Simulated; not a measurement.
Some values are withheld and marked by numbers in brackets.

```json
{"subject": "The perfect Rh wire along [110], 8 atoms a period", "lattice_ang": [[10.63, 0.0, 0.0], [0.0, 12.216, 0.0], [0.0, 0.0, 2.5963]], "atoms": [["Rh", 0.307, 0.3011, 0.0], ["Rh", 0.3278, 0.5, 0.0], ["Rh", 0.693, 0.3011, 0.0], ["Rh", 0.6722, 0.5, 0.0], ["Rh", 0.5, 0.3789, 0.5], ["Rh", 0.5, 0.6212, 0.5], ["Rh", 0.307, 0.699, 0.0], ["Rh", 0.693, 0.699, 0.0]], "method": "DFT PBE, plane waves, PAW; relaxation of a wire's period; PAW set soft_1 (and 1 further level or step)", "program": "unnamed code", "settings_of_one_run": "cutoff 420 eV, 1×1×30 k-mesh, Fermi-Dirac occupations, smearing width 0.05 eV, PAW set soft 1", "cost": "2 runs, 46 s in all on 4 threads of Intel Xeon 6975P-C (Granite Rapids), shared host (the runs of this entry)", "notes": "Values taken over the cell’s volume include its vacuum.", "results": {"cell_length_pbe": "2.596 Å", "ballistic_conductance_by_band_crossings_a_lower_bound_pbe": "[1]"}}
```

Fill in the bracketed values.

[1] ballistic conductance by band crossings, a lower bound, PBE (Rh wire along [110], 8 atoms a period): 8 G₀. Under PBE the cell's length is 2.60 Å, and the bands cross the Fermi level 8 times between Γ and Z, which gives a perfect wire at least 8 G₀ (opposite crossings within one step of the path cancel in such a count).

[Logs are printed without paths, hosts, clocks, repeated set-up lines and the standing remarks that a program may print on its own settings, such as how far it seeks lower states.]

[Hosts, paths, dates, database ids (printed as entryN), source tags and the programs' standing remarks are cut or masked in the printed files.]
